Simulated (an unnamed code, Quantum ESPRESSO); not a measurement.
# YbH3 (Fm-3m): zone-centre phonons

Aim: the zone-centre modes of YbH3 (Fm-3m).

Main program and level: Quantum ESPRESSO 7.5; DFT PBEsol, scalar-relativistic, plane waves, PseudoDojo norm-conserving, 4f in core pseudopotentials.

## Step 1: The starting structure

It takes space group Fm-3m (No. 225, cubic). The conventional cell has a = 5.210 Å, b = 5.210 Å, c = 5.210 Å, α = 90.00°, β = 90.00°, γ = 90.00°. Nearest to Yb lie 14 H at 2.26 to 2.60 Å. Nearest to H lie 4 Yb at 2.26 Å and 4 H at 2.26 Å. Nearest to H lie 8 H at 2.26 Å and 6 Yb at 2.60 Å. Farther neighbours are not listed.

## Step 2: A probe with smearing

A cheap run with smearing and empty bands tells whether the crystal has a gap, which decides between fixed occupations and smearing later on.

Input file probe.in:

```
 &control
    calculation='scf',
    prefix='x',
    outdir='./tmp',
    pseudo_dir='./pseudo',
    tprnfor=.true.,
    tstress=.true.,
    verbosity='high',
 /
 &system
    ibrav=0,
    nat=4,
    ntyp=2,
    ecutwfc=64.0,
    input_dft='pbesol',
    occupations='smearing',
    smearing='gaussian',
    degauss=0.01,
 /
 &electrons
    conv_thr=1.0d-07,
    mixing_beta=0.7,
    electron_maxstep=100,
 /
ATOMIC_SPECIES
 Yb    173.0540  Yb.upf
 H       1.0080  H.upf
CELL_PARAMETERS angstrom
    -2.604971000    0.000000000    2.604971000
     0.000000000    2.604971000    2.604971000
    -2.604971000    2.604971000    0.000000000
ATOMIC_POSITIONS crystal
 Yb     0.000000000   0.000000000   0.000000000
 H      0.250000000   0.250000000   0.250000000
 H      0.750000000   0.750000000   0.750000000
 H      0.500000000   0.500000000   0.500000000
K_POINTS automatic
 6 6 6 0 0 0
```

Started as:

```sh
$ OMP_NUM_THREADS=1 mpirun -n 4 pw.x -nk 4 -in probe.in > probe.out
```

Log:

```text
[banners, grids, parts of the stress and lines that vanish by symmetry left out]
Program PWSCF v.7.5
     IMPORTANT: XC functional enforced from input :
     Exchange-correlation= PBESOL
                           (   1   4  10   8   0   0   0)
[...]
kinetic-energy cutoff     =      64.0000  Ry
     charge density cutoff     =     256.0000  Ry
     scf convergence threshold =      1.0E-07
[...]
Exchange-correlation= PBESOL
                           (   1   4  10   8   0   0   0)
[...]
48 Sym. Ops., with inversion, found
[...]
(     0          1          0      )
                  (     0          0          1      )
[...]
(  0.0000000  1.0000000  0.0000000 )
                  ( -0.0000000 -0.0000000  1.0000000 )
[...]
(     1          0         -1      )
[...]
(     0          1          0      )
[...]
( -1.0000000  0.0000000  0.0000000 )
                  (  0.0000000  1.0000000 -0.0000000 )
[...]
number of k points=    16  Gaussian smearing, width (Ry)=  0.0100
[...]
End of self-consistent calculation
[...]
the Fermi energy is    10.4583 ev
!    total energy              =     -96.55252579 Ry
[...]
convergence has been achieved in   7 iterations
[...]
atom    1 type  1   force =    -0.00000000   -0.00000000    0.00000000
     atom    2 type  2   force =    -0.00000000   -0.00000000    0.00000000
     atom    3 type  2   force =    -0.00000000   -0.00000000    0.00000000
     atom    4 type  2   force =    -0.00000000   -0.00000000    0.00000000
[...]
Total force =     0.000000     Total SCF correction =     0.000000
[...]
total   stress  (Ry/bohr**3)                   (kbar)     P=     -126.97
[...]
XML data file, charge density, pseudopotentials, collected wavefunctions

   JOB DONE.
```

It took 2 s on 4 MPI ranks of Arm Neoverse V2, shared host.

This step gave:

```
volume per atom   : 8.839 Å³
pressure          : -12.70 GPa
gap on the k-mesh : 0 eV
```

No gap opens on this mesh, so smearing is kept; the start stands at -13 GPa.

## Step 3: Relaxation

Frequencies change by per cents with a per cent of volume, so the structure is first brought to rest at this level of theory.

Input file relax.in:

```
 &control
    calculation='vc-relax',
    prefix='x',
    outdir='./tmp',
    pseudo_dir='./pseudo',
    tprnfor=.true.,
    tstress=.true.,
    forc_conv_thr=2.0d-05,
    etot_conv_thr=1.0d-07,
    nstep=40,
 /
 &system
    ibrav=0,
    nat=4,
    ntyp=2,
    ecutwfc=64.0,
    input_dft='pbesol',
    occupations='smearing',
    smearing='mv',
    degauss=0.02,
 /
 &electrons
    conv_thr=1.0d-11,
    mixing_beta=0.7,
    electron_maxstep=100,
 /
 &ions
 /
 &cell
    press_conv_thr=0.1,
 /
ATOMIC_SPECIES
 Yb    173.0540  Yb.upf
 H       1.0080  H.upf
CELL_PARAMETERS angstrom
    -2.604971000    0.000000000    2.604971000
     0.000000000    2.604971000    2.604971000
    -2.604971000    2.604971000    0.000000000
ATOMIC_POSITIONS crystal
 Yb     0.000000000   0.000000000   0.000000000
 H      0.250000000   0.250000000   0.250000000
 H      0.750000000   0.750000000   0.750000000
 H      0.500000000   0.500000000   0.500000000
K_POINTS automatic
 10 10 10 0 0 0
```

Started as:

```sh
$ OMP_NUM_THREADS=1 mpirun -n 4 pw.x -nk 4 -in relax.in > relax.out
```

Log:

```text
[banners, grids, parts of the stress and lines that vanish by symmetry left out]
[banner, memory and clock lines left out]
Program PWSCF v.7.5

[...]
Exchange-correlation= PBESOL
                           (   1   4  10   8   0   0   0)
[...]
kinetic-energy cutoff     =      64.0000  Ry
     charge density cutoff     =     256.0000  Ry
     scf convergence threshold =      1.0E-11
[...]
energy convergence thresh.=      1.0E-07
     force convergence thresh. =      2.0E-05
     press convergence thresh. =      1.0E-01
     Exchange-correlation= PBESOL
                           (   1   4  10   8   0   0   0)
[...]
48 Sym. Ops., with inversion, found
[...]
number of k points=    47  Marzari-Vanderbilt smearing, width (Ry)=  0.0200
[...]
End of self-consistent calculation
[...]
the Fermi energy is    10.4256 ev
!    total energy              =     -96.55510984 Ry
[...]
convergence has been achieved in   9 iterations
[...]
atom    1 type  1   force =     0.00000000   -0.00000000    0.00000000
     atom    2 type  2   force =    -0.00000000   -0.00000000    0.00000000
     atom    3 type  2   force =     0.00000000    0.00000000    0.00000000
     atom    4 type  2   force =     0.00000000    0.00000000   -0.00000000
     Total force =     0.000000     Total SCF correction =     0.000000
[...]
total   stress  (Ry/bohr**3)                   (kbar)     P=     -128.34
[...]
number of bfgs steps    =   0
[...]
CELL_PARAMETERS (angstrom)
[...]
ATOMIC_POSITIONS (crystal)
Yb               0.0000000000       -0.0000000000       -0.0000000000
H                0.2500000000        0.2500000000        0.2500000000
H                0.7500000000        0.7500000000        0.7500000000
H                0.5000000000        0.5000000000        0.5000000000
[...]
New effective cutoffs (rho, wfc):  267.31   66.88
[...]
End of self-consistent calculation
[...]
the Fermi energy is    11.2254 ev
!    total energy              =     -96.56616156 Ry
[...]
convergence has been achieved in   7 iterations
[...]
atom    1 type  1   force =     0.00000000    0.00000000    0.00000000
     atom    2 type  2   force =     0.00000000    0.00000000   -0.00000000
     atom    3 type  2   force =     0.00000000    0.00000000   -0.00000000
     atom    4 type  2   force =     0.00000000    0.00000000   -0.00000000
     Total force =     0.000000     Total SCF correction =     0.000000
[...]
total   stress  (Ry/bohr**3)                   (kbar)     P=      -81.85
[...]
number of bfgs steps    =   1
[...]
CELL_PARAMETERS (angstrom)
[...]
ATOMIC_POSITIONS (crystal)
[...]
New effective cutoffs (rho, wfc):  286.13   71.59
[...]
End of self-consistent calculation
[...]
the Fermi energy is    12.5205 ev
!    total energy              =     -96.57137755 Ry
[...]
convergence has been achieved in   9 iterations
[...]
atom    1 type  1   force =     0.00000000    0.00000000    0.00000000
     atom    2 type  2   force =    -0.00000000   -0.00000000    0.00000000
     atom    3 type  2   force =     0.00000000    0.00000000   -0.00000000
     atom    4 type  2   force =     0.00000000    0.00000000    0.00000000
     Total force =     0.000000     Total SCF correction =     0.000000
[...]
total   stress  (Ry/bohr**3)                   (kbar)     P=       19.41
[...]
number of bfgs steps    =   2
[...]
CELL_PARAMETERS (angstrom)
[...]
ATOMIC_POSITIONS (crystal)
[...]
New effective cutoffs (rho, wfc):  282.57   70.70
[...]
End of self-consistent calculation
[...]
the Fermi energy is    12.2760 ev
!    total energy              =     -96.57159539 Ry
[...]
convergence has been achieved in   7 iterations
[...]
atom    1 type  1   force =    -0.00000000    0.00000000   -0.00000000
     atom    2 type  2   force =     0.00000000    0.00000000   -0.00000000
[...]
Total force =     0.000000     Total SCF correction =     0.000000
[...]
total   stress  (Ry/bohr**3)                   (kbar)     P=       -2.31
[...]
number of bfgs steps    =   3
[...]
CELL_PARAMETERS (angstrom)
[...]
ATOMIC_POSITIONS (crystal)
[...]
New effective cutoffs (rho, wfc):  282.95   70.79
[...]
End of self-consistent calculation
[...]
the Fermi energy is    12.3021 ev
!    total energy              =     -96.57159872 Ry
[...]
convergence has been achieved in   6 iterations
[...]
Total force =     0.000000     Total SCF correction =     0.000000
[...]
total   stress  (Ry/bohr**3)                   (kbar)     P=       -0.05
[...]
number of bfgs steps    =   4
[...]
small trust_radius: resetting bfgs history
[...]
CELL_PARAMETERS (angstrom)
[...]
ATOMIC_POSITIONS (crystal)
[...]
New effective cutoffs (rho, wfc):  282.95   70.79
[...]
End of self-consistent calculation
[...]
the Fermi energy is    12.3024 ev
!    total energy              =     -96.57159873 Ry
[...]
convergence has been achieved in   4 iterations
[...]
atom    1 type  1   force =    -0.00000000    0.00000000   -0.00000000
     atom    2 type  2   force =    -0.00000000    0.00000000   -0.00000000
     atom    3 type  2   force =    -0.00000000   -0.00000000    0.00000000
     atom    4 type  2   force =     0.00000000    0.00000000   -0.00000000
     Total force =     0.000000     Total SCF correction =     0.000000
[...]
total   stress  (Ry/bohr**3)                   (kbar)     P=       -0.02
[...]
bfgs converged in   6 scf cycles and   5 bfgs steps
[...]
End of BFGS Geometry Optimization
     Final enthalpy           =     -96.5715987251 Ry
     File ./tmp/x.bfgs deleted, as requested
[...]
CELL_PARAMETERS (angstrom)
[...]
ATOMIC_POSITIONS (crystal)
[...]
H                0.7500000000        0.7500000000        0.7500000000
H                0.5000000000        0.5000000000        0.5000000000
[...]
Final scf calculation at the relaxed structure.
[...]
kinetic-energy cutoff     =      64.0000  Ry
     charge density cutoff     =     256.0000  Ry
     scf convergence threshold =      1.0E-13
[...]
press convergence thresh. =      1.0E-01
     Exchange-correlation= PBESOL
                           (   1   4  10   8   0   0   0)
[...]
48 Sym. Ops., with inversion, found
[...]
number of k points=    47  Marzari-Vanderbilt smearing, width (Ry)=  0.0200
[...]
End of self-consistent calculation
[...]
the Fermi energy is    12.3026 ev
!    total energy              =     -96.57140588 Ry
[...]
convergence has been achieved in   9 iterations
[...]
atom    1 type  1   force =    -0.00000000   -0.00000000    0.00000000
     atom    2 type  2   force =    -0.00000000    0.00000000   -0.00000000
     atom    3 type  2   force =     0.00000000   -0.00000000    0.00000000
     atom    4 type  2   force =    -0.00000000   -0.00000000   -0.00000000
     Total force =     0.000000     Total SCF correction =     0.000000
[...]
total   stress  (Ry/bohr**3)                   (kbar)     P=       -0.80
[...]
XML data file, charge density, pseudopotentials, collected wavefunctions
```

Run time: 23 s. Hardware: 4 MPI ranks.

Step by step:

```csv
step,energy less that of the first step (eV),largest force (eV/Å),pressure (GPa),volume (Å³)
1,0.0000,0.0000,-12.83,35.35
2,-0.1504,0.0000,-8.18,33.09
3,-0.2213,0.0000,1.94,29.88
4,-0.2243,0.0000,-0.23,30.45
5,-0.2243,0.0000,-0.01,30.39
6,-0.2243,0.0000,0.00,30.38
7,-0.2217,0.0000,-0.08,30.38
```

| conventional cell, symmetrised | before | after | change |
| --- | --- | --- | --- |
| a (Å) | 5.210 | 4.953 | -4.9 % |
| b (Å) | 5.210 | 4.953 | -4.9 % |
| c (Å) | 5.210 | 4.953 | -4.9 % |
| volume (Å³/atom) | 8.84 | 7.60 | -14.1 % |

Final coordinates:

```cif
data_structure
_symmetry_space_group_name_H-M 'P 1'
_symmetry_Int_Tables_number 1
_cell_length_a 3.5026
_cell_length_b 3.5026
_cell_length_c 3.5026
_cell_angle_alpha 60.000
_cell_angle_beta 60.000
_cell_angle_gamma 60.000
_cell_volume 30.38
loop_
_atom_site_label
_atom_site_type_symbol
_atom_site_fract_x
_atom_site_fract_y
_atom_site_fract_z
_atom_site_occupancy
Yb1 Yb 0.00000 0.00000 0.00000 1
H2 H 0.25000 0.25000 0.25000 1
H3 H 0.75000 0.75000 0.75000 1
H4 H 0.50000 0.50000 0.50000 1
```

The last row of the table of steps is pw.x's closing run on a basis chosen anew for the final cell, so its energy can jump.

Read from the output:

- volume per atom: 7.596 Å³
- pressure: -0.08 GPa

The volume changes by -14.1 % from the cell with which this run began.

## Step 4: Self-consistent run for the response

The response is built on this ground state, so it is converged far tighter than an energy would need. Smearing stays on, as the first look found no gap above 0.3 eV.

Input file scf.in:

```
 &control
    calculation='scf',
    prefix='x',
    outdir='./tmp',
    pseudo_dir='./pseudo',
    tprnfor=.true.,
    tstress=.true.,
 /
 &system
    ibrav=0,
    nat=4,
    ntyp=2,
    ecutwfc=64.0,
    input_dft='pbesol',
    occupations='smearing',
    smearing='mv',
    degauss=0.02,
 /
 &electrons
    conv_thr=1.0d-12,
    mixing_beta=0.7,
    electron_maxstep=100,
 /
ATOMIC_SPECIES
 Yb    173.0540  Yb.upf
 H       1.0080  H.upf
CELL_PARAMETERS angstrom
    -2.476700316    0.000000000    2.476700316
     0.000000000    2.476700316    2.476700316
    -2.476700316    2.476700316    0.000000000
ATOMIC_POSITIONS crystal
 Yb     0.000000000   0.000000000   0.000000000
 H      0.250000000   0.250000000   0.250000000
 H      0.750000000   0.750000000   0.750000000
 H      0.500000000   0.500000000   0.500000000
K_POINTS automatic
 12 12 12 0 0 0
```

Started as:

```sh
$ OMP_NUM_THREADS=1 mpirun -n 4 pw.x -nk 4 -in scf.in > scf.out
```

Log:

```text
[banners, grids, parts of the stress and lines that vanish by symmetry left out]
[banner, memory and clock lines left out]
Program PWSCF v.7.5

[...]
Exchange-correlation= PBESOL
                           (   1   4  10   8   0   0   0)
[...]
kinetic-energy cutoff     =      64.0000  Ry
     charge density cutoff     =     256.0000  Ry
     scf convergence threshold =      1.0E-12
[...]
Exchange-correlation= PBESOL
                           (   1   4  10   8   0   0   0)
[...]
48 Sym. Ops., with inversion, found
[...]
number of k points=    72  Marzari-Vanderbilt smearing, width (Ry)=  0.0200
[...]
End of self-consistent calculation
[...]
the Fermi energy is    12.2931 ev
!    total energy              =     -96.57146314 Ry
[...]
convergence has been achieved in   9 iterations
[...]
atom    1 type  1   force =    -0.00000000   -0.00000000    0.00000000
     atom    2 type  2   force =     0.00000000    0.00000000    0.00000000
     atom    3 type  2   force =    -0.00000000   -0.00000000   -0.00000000
     atom    4 type  2   force =     0.00000000   -0.00000000   -0.00000000
     Total force =     0.000000     Total SCF correction =     0.000000
[...]
total   stress  (Ry/bohr**3)                   (kbar)     P=       -0.86
[...]
XML data file, charge density, pseudopotentials, collected wavefunctions
```

Elapsed: 6 s, on 4 MPI ranks.

Numbers from this step:

- pressure: -0.08600 GPa

The cell stands at -0.086 GPa, close enough for phonons.

(Continued in part 2 of 3.)

[Host names and launcher messages were left out of these logs when they were recorded.]

[Logs are printed without paths, hosts, clocks, repeated set-up lines and the standing remarks that a program may print on its own settings, such as how far it seeks lower states.]

[Hosts, paths, dates, database ids (printed as entryN), source tags and the programs' standing remarks are cut or masked in the printed files.]
